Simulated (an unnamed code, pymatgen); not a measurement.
# Powder pattern of ScAl2Ru2

```
sample
1.0
    4.3777552800     0.0000000000     0.0000000000
   -2.1888776400     3.7912472900     0.0000000000
    0.0000000000     0.0000000000     5.1016005500
Ru Sc Al
2 1 2
Direct
0.66666667 0.33333333 0.83233000
0.33333333 0.66666667 0.16767000
0.00000000 0.00000000 0.00000000
0.66666667 0.33333333 0.34343000
0.33333333 0.66666667 0.65657000
```

The structure is made up (other elements in a known structure type) and was relaxed with DFT (PBE) in that symmetry; it need not be stable.

Give the powder pattern for Cu Kα (mean) X-rays, λ = 1.54184 Å, 2θ from 10° to 80° (lines of intensity 0.5 or more; isotropic B of 0.94 Å² (Ru), 1.61 Å² (Sc) and 1.83 Å² (Al)).

| 2θ (°) | d (Å) | I | hkl |
| --- | --- | --- | --- |
| 17.383 | 5.1016 | 51.3 | 001 |
| 23.465 | 3.7912 | 39.2 | 100 |
| 29.351 | 3.0430 | 81.8 | 101 |
| 35.183 | 2.5508 | 4.0 | 002 |
| 41.244 | 2.1889 | 100.0 | 110 |
| 42.725 | 2.1164 | 97.1 | 012 |
| 45.070 | 2.0115 | 22.5 | 111 |
| 47.993 | 1.8956 | 5.2 | 200 |
| 51.424 | 1.7769 | 15.6 | 201 |
| 53.916 | 1.7005 | 2.1 | 003 |
| 55.303 | 1.6611 | 6.2 | 112 |
| 59.584 | 1.5516 | 9.4 | 103 |
| 60.887 | 1.5215 | 29.3 | 202 |
| 65.094 | 1.4330 | 3.9 | 210 |
| 67.947 | 1.3796 | 12.2 | 211 |
| 70.070 | 1.3429 | 5.6 | 113 |
| 75.038 | 1.2658 | 4.1 | 203 |
| 75.183 | 1.2637 | 12.6 | 300 |
| 76.205 | 1.2493 | 26.4 | 122 |
| 77.874 | 1.2267 | 3.4 | 301 |
| 79.247 | 1.2088 | 11.3 | 104 |

The strongest lines are 110 at 41.24°, 012 at 42.73° and 101 at 29.35°. These are simulated lines (pymatgen; kinematic powder X-ray diffraction, neutral independent atoms without anomalous dispersion, Lorentz-polarisation factor of an unpolarised beam without monochromator). In this Laue class inequivalent planes fall at the same angle; a line is named by one strong member, which may differ between radiations.

Predict the lines for neutrons of λ = 1.225 Å, 5° to 50° (lines of intensity 0.5 or more), with no thermal factor.

```tsv
2θ (°)	d (Å)	I	hkl
13.791	5.1016	37.7	001
18.594	3.7913	0.9	100
23.224	3.0430	50.2	011
32.499	2.1889	100.0	110
33.645	2.1164	93.6	012
35.455	2.0115	36.6	111
40.327	1.7769	17.9	201
43.274	1.6611	0.6	112
46.501	1.5516	24.3	103
47.477	1.5215	50.6	202
```

The strongest lines are 110 at 32.50°, 012 at 33.65° and 202 at 47.48°. Calculated with pymatgen: kinematic powder neutron diffraction, constant wavelength, bound coherent scattering lengths of natural elements, Lorentz factor 1/(sin² θ cos θ), nuclear scattering alone. In this Laue class inequivalent planes fall at the same angle; a line is named by one strong member, which may differ between radiations.

Scattering powers: Ru Z = 44, b = 7.03 fm, Sc Z = 21, b = 12.29 fm and Al Z = 13, b = 3.449 fm.

Wall times of the underlying runs (ScAl2Ru2), all on 4 threads of Arm Neoverse N1, shared host:

| program | run | level | atoms | k-mesh | cutoff | wall time |
| --- | --- | --- | --- | --- | --- | --- |
| pymatgen | X-ray powder pattern | – | – | – | – | 2.3 s |
| pymatgen | neutron powder pattern | – | – | – | – | 2 s |
| unnamed code | cell relaxation | PBE | 5 | 7×7×5 | 420 eV | 13 s |

[Logs are printed without paths, hosts, clocks, repeated set-up lines and the standing remarks that a program may print on its own settings, such as how far it seeks lower states.]

[A formula made up here can match a known compound.]
